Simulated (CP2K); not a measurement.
Formic acid monohydrate has these distinct O atoms: O1 (bonded to C and H, gives 1 H bond), O3 (bonded to C, takes 1 H bond) and O4 (bonded to 2 H, gives 1 H bond, takes 1).

```xyz
8

O     0.1360   -0.6430    1.2321
C     0.1536   -1.4064    0.1335
O     0.0463   -1.0042   -1.0167
O    -0.1288    1.6565   -0.2011
H     0.0189    0.3079    0.9458
H     0.2797   -2.4712    0.3985
H    -0.1375    1.0264   -0.9536
H    -0.3683    2.5340   -0.5385
```

Their partial O K spectra (CP2K XAS_TDP, all-electron GAPW, PBEh(45%), aug-cc-pVDZ, TDA, GW2X-corrected core level, no relativity) are given in random order, each times the number of alike atoms.

Gaussian full width 0.5 eV, oscillator strength per eV, alike atoms added, rows of zeros left out:

```csv
E (eV),curve 1,curve 2,curve 3
532.00,0.004,0.000,0.000
532.25,0.035,0.000,0.000
532.50,0.072,0.000,0.000
532.75,0.037,0.000,0.000
533.00,0.005,0.000,0.000
535.00,0.000,0.000,0.002
535.25,0.000,0.000,0.018
535.50,0.000,0.000,0.037
535.75,0.000,0.007,0.019
536.00,0.001,0.023,0.002
536.25,0.004,0.020,0.000
536.50,0.003,0.004,0.000
536.75,0.001,0.000,0.000
537.00,0.001,0.000,0.000
537.25,0.002,0.000,0.002
537.50,0.004,0.003,0.009
537.75,0.006,0.024,0.013
538.00,0.005,0.051,0.005
538.25,0.007,0.034,0.003
538.50,0.008,0.017,0.004
538.75,0.004,0.007,0.003
539.00,0.005,0.010,0.002
539.25,0.006,0.022,0.008
539.50,0.008,0.016,0.016
539.75,0.011,0.010,0.022
540.00,0.011,0.014,0.051
540.25,0.009,0.020,0.055
540.50,0.008,0.023,0.026
540.75,0.013,0.020,0.007
541.00,0.026,0.013,0.004
541.25,0.024,0.016,0.012
541.50,0.010,0.013,0.018
541.75,0.007,0.004,0.012
542.00,0.010,0.003,0.009
542.25,0.011,0.003,0.018
542.50,0.018,0.001,0.030
542.75,0.019,0.000,0.018
543.00,0.015,0.000,0.008
543.25,0.007,0.000,0.009
543.50,0.002,0.001,0.014
543.75,0.001,0.002,0.010
```

**Question.** Which curve belongs to which atom?

Curve 1: O3 (bonded to C, takes 1 H bond), leading line at 532.50 eV (f = 0.038 an atom), ionisation energy 538.19 eV, term value 5.69 eV. Curve 2: O4 (bonded to 2 H, gives 1 H bond, takes 1), leading line at 536.10 eV (f = 0.014 an atom), ionisation energy 539.53 eV, term value 3.43 eV. Curve 3: O1 (bonded to C and H, gives 1 H bond), leading line at 535.51 eV (f = 0.020 an atom), ionisation energy 539.75 eV, term value 4.24 eV. The leading line of an atom is its first one with 35 % of the strongest within 2.5 eV of its lowest line over the strength cut. A line lies at the core ionisation energy, which rises as an atom loses charge to its neighbours or to a π system, less the term value, which is large for a low π* or σ* orbital with weight on that atom.

The run (CP2K, core-level spectrum, PBEh(45%), all-electron, CH4O3, 8 atoms, basis aug-cc-pVDZ) took 23 s on 2 threads of Arm Neoverse V1, shared host.

[Banner, clock and machine lines of the logs are left out without a mark of their own.]

[Logs are printed without paths, hosts, clocks, repeated set-up lines and the standing remarks that a program may print on its own settings, such as how far it seeks lower states.]

[Hosts, paths, dates, database ids (printed as entryN), source tags and the programs' standing remarks are cut or masked in the printed files.]
